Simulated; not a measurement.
## Stack of 1T-CdCl2 under 1T-SnSe2, upper layer turned by 180° in a perpendicular field

Aim: how the stack of 1T-CdCl2 under 1T-SnSe2, upper layer turned by 180° screens a field along its normal, and what the field does to its bands. A positive field points along +c.

Method: plane-wave DFT, PBE-D3(BJ), built-in PAW.

Report form: the programs' logs are mostly left out.

### Step 1. The structure

The cell holds 6 atoms: 2 Cl, 1 Cd, 2 Se and 1 Sn. Its edges and angles: a = 3.890 Å, b = 3.890 Å, c = 44.999 Å, α = 90.0°, β = 90.0°, γ = 120.0°. Regions: layer 1: 1T-CdCl2, 3 atoms (2 Cl and 1 Cd); layer 2: 1T-SnSe2, 3 atoms (2 Se and 1 Sn). Vacuum lies along c.

### Step 2. Relaxation

The starting cell is a guess, so the in-plane lattice and the atoms are relaxed first, with the slab cut off from its images along the normal.

Input file input.yaml:

```yaml
crystal:
  lattice:
    - [3.89, 0.0, 0.0]
    - [-1.945, 3.3688388207, 0.0]
    - [0.0, 0.0, 44.9993434264]
  atoms:
    - { symbol: Cl, position: [0.6666666667, 0.3333333333, 0.4222283828] }
    - { symbol: Cd, position: [0.0, 0.0, 0.4421048326] }
    - { symbol: Cl, position: [0.3333333333, 0.6666666667, 0.4619812824] }
    - { symbol: Se, position: [0.6666666667, 0.3333333333, 0.5308711764] }
    - { symbol: Sn, position: [0.3333333333, 0.6666666667, 0.5543213968] }
    - { symbol: Se, position: [0.0, 0.0, 0.5777716172] }
  periodic: [true, true, false]
kpoints:
  mp_grid: { grid: [12, 12, 1] }
hamiltonian:
  xc: pbe
  dispersion: d3bj
scf:
  occupations: { method: fermi_dirac, width: 0.05 }
  convergence: { dr2_threshold: 1.0e-09 }
relax:
  f_tol: 0.004
  max_steps: 90
  cell: {}
output:
  write_potential: true
  write_density: true
  volumetric_format: npy
```

Launch:

```
dft run input.yaml --threads 2 --pin off --max-ram 3072MiB --backend cpu --events-out ev --progress --plain --runs-dir out
```

Wall time 11 min (2 threads of Intel Xeon at 2.50GHz (Skylake/Cascade Lake), shared host); peak memory 1 GiB; 22 min of CPU time.

The steps of the relaxation:

| step | energy less that of the first step (eV) | largest force component (eV/Å) | volume (Å³) |
| --- | --- | --- | --- |
| 1 | 0.0000 | 4.9399 | 589.71 |
| 2 | -2.8346 | 2.7710 | 604.32 |
| 3 | -4.0546 | 1.2686 | 605.28 |
| 4 | -4.3927 | 0.5479 | 602.05 |
| 5 | -4.5255 | 0.1870 | 596.06 |
| 6 | -4.5999 | 0.1215 | 583.37 |
| 7 | -4.6235 | 0.0504 | 576.18 |
| 8 | -4.6245 | 0.0598 | 570.71 |
| 9 | -4.6253 | 0.0076 | 572.91 |
| 10 | -4.6253 | 0.0016 | 572.98 |
| 11* | -4.6245 | 0.0016 | 572.98 |

Relaxation steps marked * repeat the geometry before them on a plane-wave basis chosen anew for their cell, so energy and pressure can jump there.

The run keeps the 6 symmetry operations that it works with, so distortions that break them were not tested.

| cell as run | before | after | change |
| --- | --- | --- | --- |
| a (Å) | 3.890 | 3.834 | -1.4 % |
| b (Å) | 3.890 | 3.834 | -1.4 % |

The atoms that moved most (Å, along periodic axes as changes of fractional coordinates times the final cell, across vacuum about the mean position):

| atom | dx | dy | dz | length |
| --- | --- | --- | --- | --- |
| Cl1 | 0.000 | 0.000 | -1.093 | 1.093 |
| Se6 | 0.000 | 0.000 | 1.068 | 1.068 |
| Sn5 | 0.000 | 0.000 | 0.527 | 0.527 |
| Cd2 | 0.000 | 0.000 | -0.525 | 0.525 |
| Cl3 | 0.000 | 0.000 | 0.035 | 0.035 |
| Se4 | 0.000 | 0.000 | -0.012 | 0.012 |

The relaxed structure:

```xyz
6
Lattice="3.8344 0.0000 0.0000 -1.9172 3.3207 0.0000 0.0000 0.0000 44.9993" Properties=species:S:1:pos:R:3
Cl    1.9172    1.1069   17.9069
Cd    0.0000    0.0000   19.3695
Cl    0.0000    2.2138   20.8235
Se    1.9172    1.1069   23.8770
Sn    0.0000    2.2138   25.4712
Se    0.0000    0.0000   27.0675
```

The lattice constant a goes from 3.890 to 3.834 Å.

### Step 3. Atoms held, field 0, start network

A sawtooth potential applies the field, turning back in the middle of the vacuum. With the dipole correction the typed value is the field outside the slab. The induced dipole is small, so the SCF threshold is tight.

The cell differs from the one that the last finished run ended in (c 44.999 → 27.161 Å).

Input file input.yaml:

```yaml
crystal:
  lattice:
    - [3.8344244831, 0.0, 0.0]
    - [-1.9172122416, 3.3207090113, 0.0]
    - [0.0, 0.0, 27.1605375113]
  atoms:
    - { symbol: Cl, position: [0.6666666667, 0.3333333333, 0.3313631034] }
    - { symbol: Cd, position: [0.0, 0.0, 0.3852104138] }
    - { symbol: Cl, position: [0.3333333333, 0.6666666667, 0.4387445766] }
    - { symbol: Se, position: [0.6666666667, 0.3333333333, 0.5511682902] }
    - { symbol: Sn, position: [0.3333333333, 0.6666666667, 0.6098647891] }
    - { symbol: Se, position: [0.0, 0.0, 0.6686368966] }
kpoints:
  mp_grid: { grid: [12, 12, 1] }
  band_path:
    path: [[0, 0, 0], [0.5, 0, 0], [0.33333333, 0.33333333, 0], [0, 0, 0]]
    npoints: 16
hamiltonian:
  xc: pbe
  dispersion: d3bj
scf:
  occupations: { method: fermi_dirac, width: 0.02585 }
  convergence: { dr2_threshold: 1.0e-10 }
efield:
  axis: 3
  dipole_correction: true
  ramp_position: 0.97
  ramp_width: 0.06
  amplitude: 0
output:
  dos: { projected: true, e_range: [-6, 5] }
  write_potential: true
  write_density: true
  volumetric_format: npy
  elf: true
```

It took 62 s on 2 threads; peak memory 0.92 GiB.

This step gave:

```
dipole along the normal            : -0.003279 e·Å
gap along the path                 : 0.7831 eV
smallest direct gap along the path : 1.123 eV
step between the vacuum levels     : 0.04660 eV
ionisation energy, upper face      : 6.001 eV
electron affinity, upper face      : 5.218 eV
ionisation energy, lower face      : 5.955 eV
gap, the smaller of path and mesh  : 0.7831 eV
```

Running mean over a fixed 2.7 Å (it still follows the layers) of the planar mean; the ramp of the sawtooth is left out. Table of electron's electrostatic potential energy less the Fermi level by z:

z (Å), electron's electrostatic potential energy less the Fermi level (eV) and a bar from the least value:
```
      3.5       5.55 ##############################
      4.0       5.55 ##############################
      4.5       5.55 ##############################
      5.0       5.55 ##############################
      5.5       5.55 ##############################
      6.0       5.54 ##############################
      6.5       5.47 ##############################
      7.0       5.10 ############################
      7.5       3.74 ########################
      8.0       1.79 ###################
      8.5       0.06 #############
      9.0      -1.77 ########
      9.5      -3.57 ###
     10.0      -4.37 
     10.5      -4.42 
     11.0      -4.36 
     11.5      -3.38 ###
     12.0      -1.55 #########
     12.5       0.10 ##############
     13.0       1.27 #################
     13.5       1.92 ###################
     14.0       1.60 ##################
     14.5       0.13 ##############
     15.0      -1.38 #########
     15.5      -2.30 ######
     16.0      -2.89 #####
     16.5      -3.16 ####
     17.0      -2.99 ####
     17.5      -2.46 ######
     18.0      -1.63 ########
     18.5      -0.23 #############
     19.0       1.54 ##################
     19.5       3.12 #######################
     20.0       4.49 ###########################
     20.5       5.33 #############################
     21.0       5.54 ##############################
     21.5       5.58 ##############################
     22.0       5.60 ##############################
     22.5       5.60 ##############################
     23.0       5.60 ##############################
     23.5       5.60 ##############################
     24.0       5.60 ##############################
```

The density of states has structure finer than the step of the table below, so its rows give means over 0.2 eV, whole bins alone (the curve runs from -6 to 2.38 eV). Peaks (eV: height): -5.59: 13.1, -3.99: 9.72, -3.71: 7.89, -2.91: 10.8, -2.61: 20.7, -1.12: 12.2, 1.42: 8.35.

The density of states by energy, zero at the Fermi level of the run, which the smearing sets inside the gap; means over each step:

| energy (eV) | density of states (states/eV a cell) |
| --- | --- |
| -5.8 | 0 |
| -5.6 | 4.48 |
| -5.4 | 2.84 |
| -5.2 | 1.99 |
| -5.0 | 1.19 |
| -4.8 | 2.32 |
| -4.6 | 4.32 |
| -4.4 | 3.92 |
| -4.2 | 3.97 |
| -4.0 | 5.02 |
| -3.8 | 6.56 |
| -3.6 | 5.65 |
| -3.4 | 4.52 |
| -3.2 | 5.13 |
| -3.0 | 5.35 |
| -2.8 | 8.49 |
| -2.6 | 12.8 |
| -2.4 | 3.61 |
| -2.2 | 1.65 |
| -2.0 | 1.28 |
| -1.8 | 1.19 |
| -1.6 | 1.80 |
| -1.4 | 3.82 |
| -1.2 | 4.85 |
| -1.0 | 4.02 |
| -0.8 | 4.99 |
| -0.6 | 2.14 |
| -0.4 | 0.772 |
| -0.2 | 0 |
| 0.0 | 0 |
| 0.2 | 0 |
| 0.4 | 0.176 |
| 0.6 | 0.717 |
| 0.8 | 0.849 |
| 1.0 | 0.964 |
| 1.2 | 1.37 |
| 1.4 | 2.95 |
| 1.6 | 1.93 |
| 1.8 | 1.70 |
| 2.0 | 0.523 |
| 2.2 | 0.676 |

Projected DOS per atom over height of the atomic layer and energy from the Fermi level. Layers: Cl Cd Cl Se Sn Se from below.

Ten even steps from '0' (0.00 states/eV) to '9' (3.63 states/eV), each cell a mean:
```
000000
000010
000121
000000
000000
000000
000000
000101
000505
000606
000202
000101
303212
918223
403111
505111
505111
202111
203110
101000
334000
000000
```
Columns: height of the atomic layer (Å) from 9 to 18.2 (not evenly spaced); rows upwards: energy from the Fermi level (eV) from -5.96 to 2.32.

The electronic bands at the labelled points (eV, zero at the Fermi level of the run, which the smearing sets inside the gap):

| point | band 37 | band 38 | band 39 | band 40 | band 41 | band 42 | band 43 | band 44 |
| --- | --- | --- | --- | --- | --- | --- | --- | --- |
| Γ | -0.87 | -0.87 | -0.48 | -0.48 | 1.10 | 1.81 | 2.73 | 3.88 |
| halfway | -2.21 | -1.95 | -1.16 | -0.51 | 1.43 | 2.50 | 3.74 | 4.81 |
| M | -2.62 | -2.51 | -1.11 | -0.74 | 0.38 | 2.39 | 3.71 | 4.45 |
| halfway | -2.77 | -2.62 | -1.28 | -1.08 | 1.15 | 2.68 | 4.66 | 4.83 |
| K | -2.77 | -2.77 | -1.26 | -1.24 | 1.43 | 2.90 | 4.79 | 4.81 |
| halfway | -2.66 | -1.84 | -1.31 | -0.84 | 1.76 | 2.67 | 4.30 | 4.71 |
| Γ | -0.87 | -0.87 | -0.48 | -0.48 | 1.10 | 1.81 | 2.73 | 3.88 |

ELF in the ca plane at fractional y = 0.000, with atoms of Cd and Se within 0.2 Å of it. It is the smooth field of the valence electrons, not physical close to the nuclei.

Ten even steps from '0' (0.00) to '9' (0.86), each cell a mean:
```
00000000000000000000014687520000000000000268
00000000000000000001112454311100000111111258
00000000000000000134421121124430002455432246
00000000000000001467763101267752015788753223
00000000000000012578886201478872016888863222
00000000000000002478885101378862015888863223
00000000000000001356652111146641014677643235
00000000000000000012211233112210001233321257
00000000000000000000013566410000000000000268
00000000000000000000014798521000000000000268
```
Columns run along c (16.0 Å, from fractional 0.06 to 0.65 of the cell), rows up along a (3.8 Å). Atoms in or near the plane, at fractional coordinates: Cd at (0.39, 0.00).

Valence density in the ca plane at fractional y = 0.000, with atoms of Cd and Se within 0.2 Å of it. It is the smooth field of the valence electrons, not physical close to the nuclei.

Values in units of 1e0 e/Å³, 6 rows by 16 columns, each cell a mean:
```
0.0 0.0 0.0 0.0 0.0 0.0 0.0 0.1 6.1 5.5 0.1 0.0 0.0 0.0 0.1 0.4
0.0 0.0 0.0 0.0 0.0 0.0 0.0 0.1 0.4 0.4 0.1 0.0 0.1 0.2 0.2 0.2
0.0 0.0 0.0 0.0 0.0 0.0 0.1 0.3 0.1 0.1 0.3 0.1 0.1 0.4 0.3 0.2
0.0 0.0 0.0 0.0 0.0 0.0 0.1 0.2 0.1 0.2 0.2 0.1 0.1 0.3 0.3 0.2
0.0 0.0 0.0 0.0 0.0 0.0 0.0 0.1 1.1 1.0 0.1 0.0 0.0 0.1 0.1 0.3
0.0 0.0 0.0 0.0 0.0 0.0 0.0 0.1 9.0 8.1 0.1 0.0 0.0 0.0 0.1 0.4
```
Columns run along c (16.0 Å, from fractional 0.06 to 0.65 of the cell), rows up along a (3.8 Å). Atoms in or near the plane, at fractional coordinates: Cd at (0.39, 0.00).

Electrostatic potential energy in the ca plane at fractional y = 0.000, with atoms of Cd and Se within 0.2 Å of it. With pseudopotentials it is smooth inside the atoms' cores, unlike the true potential.

Ten even steps from '0' (-22 eV) to '9' (6 eV), each cell a mean:
```
99999999999999999999861000048999999999999872
99999999999999999999874000268999999999988886
99999999999999999999887545688999999988887777
99999999999999999999888888888899999887776667
99999999999999999998888888888899999876765457
99999999999999999998888888888899999877776567
99999999999999999999888777788999999888877777
99999999999999999999886312578999999999888887
99999999999999999999872000158999999999998884
99999999999999999999860000047999999999999872
```
Columns run along c (16.0 Å, from fractional 0.06 to 0.65 of the cell; values clipped at the 3rd and 97th percentile), rows up along a (3.8 Å). Atoms in or near the plane, at fractional coordinates: Cd at (0.39, 0.00).

The gap is 0.78 eV, with the valence edge 6.00 eV and the conduction edge 5.22 eV under the upper vacuum level.

### Step 4. Atoms held, field 0.1 V/Å

input.yaml, as its differences from that of step 3:

```diff
@@ -26,7 +26,6 @@
   dipole_correction: true
-  ramp_position: 0.97
-  ramp_width: 0.06
-  amplitude: 0
+  ramp_position: 0.9595
+  ramp_width: 0.0876
+  amplitude: 0.1
 output:
-  dos: { projected: true, e_range: [-6, 5] }
   write_potential: true
@@ -34,2 +33 @@
   volumetric_format: npy
-  elf: true
```

The job ended after 75 s (2 threads; peak memory 0.81 GiB; 2.4 min of CPU time).

The dipole is 0.0624 e·Å, 0.0656 e·Å from its value without field, and the gap 0.782 eV.

### Step 5. Atoms held, field -0.1 V/Å

input.yaml, as its differences from that of step 4:

```diff
@@ -28,3 +28,3 @@
   ramp_width: 0.0876
-  amplitude: 0.1
+  amplitude: -0.1
 output:
```

It took 73 s on 2 threads; peak memory 0.81 GiB; 2.4 min of CPU time.

The dipole is -0.0689 e·Å, -0.0656 e·Å from its value without field, and the gap 0.784 eV.

### Step 6. Response, atoms held

This step: plane-wave DFT, PBE-D3(BJ), built-in PAW; response to a field along the normal, atoms held.

The dipoles give the slope, and the difference of two potentials shows where the field is screened.

Numbers from this step:

- equivalent conductor thickness p/(ε₀AE): 9.328 Å
- distance between the outer atoms: 9.161 Å

The dipole of the cell by applied field:

| applied field (V/Å) | dipole of the cell (e·Å) |
| --- | --- |
| -0.1000 | -0.0689 |
| 0.0000 | -0.00328 |
| 0.1000 | 0.0624 |

Local field over the applied field, running mean. From the potentials at -0.1 and 0.1 V/Å; running mean over 2.8 Å. Local field over applied field against z:

| z (Å) | local field over applied field |
| --- | --- |
| 4.5 | 1.000 |
| 5.0 | 0.998 |
| 5.5 | 0.994 |
| 6.0 | 0.981 |
| 6.5 | 0.945 |
| 7.0 | 0.861 |
| 7.5 | 0.734 |
| 8.0 | 0.587 |
| 8.5 | 0.444 |
| 9.0 | 0.326 |
| 9.5 | 0.241 |
| 10.0 | 0.198 |
| 10.5 | 0.187 |
| 11.0 | 0.199 |
| 11.5 | 0.238 |
| 12.0 | 0.299 |
| 12.5 | 0.357 |
| 13.0 | 0.387 |
| 13.5 | 0.382 |
| 14.0 | 0.338 |
| 14.5 | 0.251 |
| 15.0 | 0.158 |
| 15.5 | 0.0926 |
| 16.0 | 0.0564 |
| 16.5 | 0.0413 |
| 17.0 | 0.0504 |
| 17.5 | 0.0808 |
| 18.0 | 0.145 |
| 18.5 | 0.259 |
| 19.0 | 0.415 |
| 19.5 | 0.582 |
| 20.0 | 0.739 |
| 20.5 | 0.867 |
| 21.0 | 0.944 |
| 21.5 | 0.979 |
| 22.0 | 0.993 |
| 22.5 | 0.998 |
| 23.0 | 0.999 |

Electrons, planar mean, per unit field. The induced electron density by z:

| z (Å) | induced electron density (e/Å³ per V/Å) |
| --- | --- |
| 4.5 | 1.1e-6 |
| 5.0 | 4.2e-6 |
| 5.5 | 1.6e-5 |
| 6.0 | 5.8e-5 |
| 6.5 | 2.0e-4 |
| 7.0 | 6.2e-4 |
| 7.5 | 0.00168 |
| 8.0 | 0.00328 |
| 8.5 | 0.00259 |
| 9.0 | 8.7e-4 |
| 9.5 | -1.4e-4 |
| 10.0 | -7.6e-4 |
| 10.5 | 1.1e-4 |
| 11.0 | 7.8e-4 |
| 11.5 | 1.8e-5 |
| 12.0 | -9.8e-4 |
| 12.5 | -0.00239 |
| 13.0 | -0.00168 |
| 13.5 | 9.7e-4 |
| 14.0 | 0.00277 |
| 14.5 | 0.00183 |
| 15.0 | 9.4e-4 |
| 15.5 | 2.5e-4 |
| 16.0 | -0.00102 |
| 16.5 | -1.2e-4 |
| 17.0 | 9.2e-4 |
| 17.5 | 1.2e-4 |
| 18.0 | -8.1e-4 |
| 18.5 | -0.00148 |
| 19.0 | -0.00327 |
| 19.5 | -0.00295 |
| 20.0 | -0.00150 |
| 20.5 | -6.1e-4 |
| 21.0 | -2.3e-4 |
| 21.5 | -7.7e-5 |
| 22.0 | -2.5e-5 |
| 22.5 | -7.5e-6 |
| 23.0 | -2.3e-6 |

The smaller of the gaps on the path and on the k-mesh, counted as 0 under 0.03 eV. The gap stays at 0.783 eV for applied field from -0.1 to 0.1 V/Å.

By hand: between -0.1 and 0.1 V/Å the dipole changes by 0.1313 e·Å, a slope of 0.6564 e·Å²/V. A perfect conductor of thickness t has p = ε₀AEt, so t = 180.95 × 0.6564 / 12.733 = 9.33 Å (e/ε₀ = 180.95 V·Å, A in Å²).

The induced dipole is that of a conductor 9.33 Å thick.

### Step 7. What came out

| Property | Result |
| --- | --- |
| gap without field | 0.783 eV |
| ionisation energy, upper face | 6.00 eV |
| electron affinity, upper face | 5.22 eV |
| step between the vacuum levels | 0.0466 eV |
| equivalent conductor thickness, atoms held | 9.33 Å |

The induced dipole equals that of a perfect conductor 9.33 Å thick, while the outer atoms lie 9.16 Å apart; an out-of-plane ε follows only once a thickness t is chosen, by 1 − 1/ε = 9.33 Å / t. The two faces differ: the vacuum level above lies 0.05 eV higher than the one below. The gap stays within 0.01 eV of 0.78 eV over the fields run, up to 0.1 V/Å in size. Semilocal functionals give gaps that are too small, and excitons are not included. Spin-orbit coupling is left out, which matters for the bands of elements this heavy.

[Logs are printed without paths, hosts, clocks, repeated set-up lines and the standing remarks that a program may print on its own settings, such as how far it seeks lower states.]

[Hosts, paths, dates, database ids (printed as entryN), source tags and the programs' standing remarks are cut or masked in the printed files.]

[Maps of the electrostatic potential energy from the program leave out the sawtooth potential of an applied field or a dipole correction, so their vacuum need not be flat; planar profiles and work functions include it.]

[The density of states shown here was stored with 400 of the rows of the run's finer table, so its peaks can read low, often by over a quarter, or be missed, and its means over a window can be off by a tenth or more.]
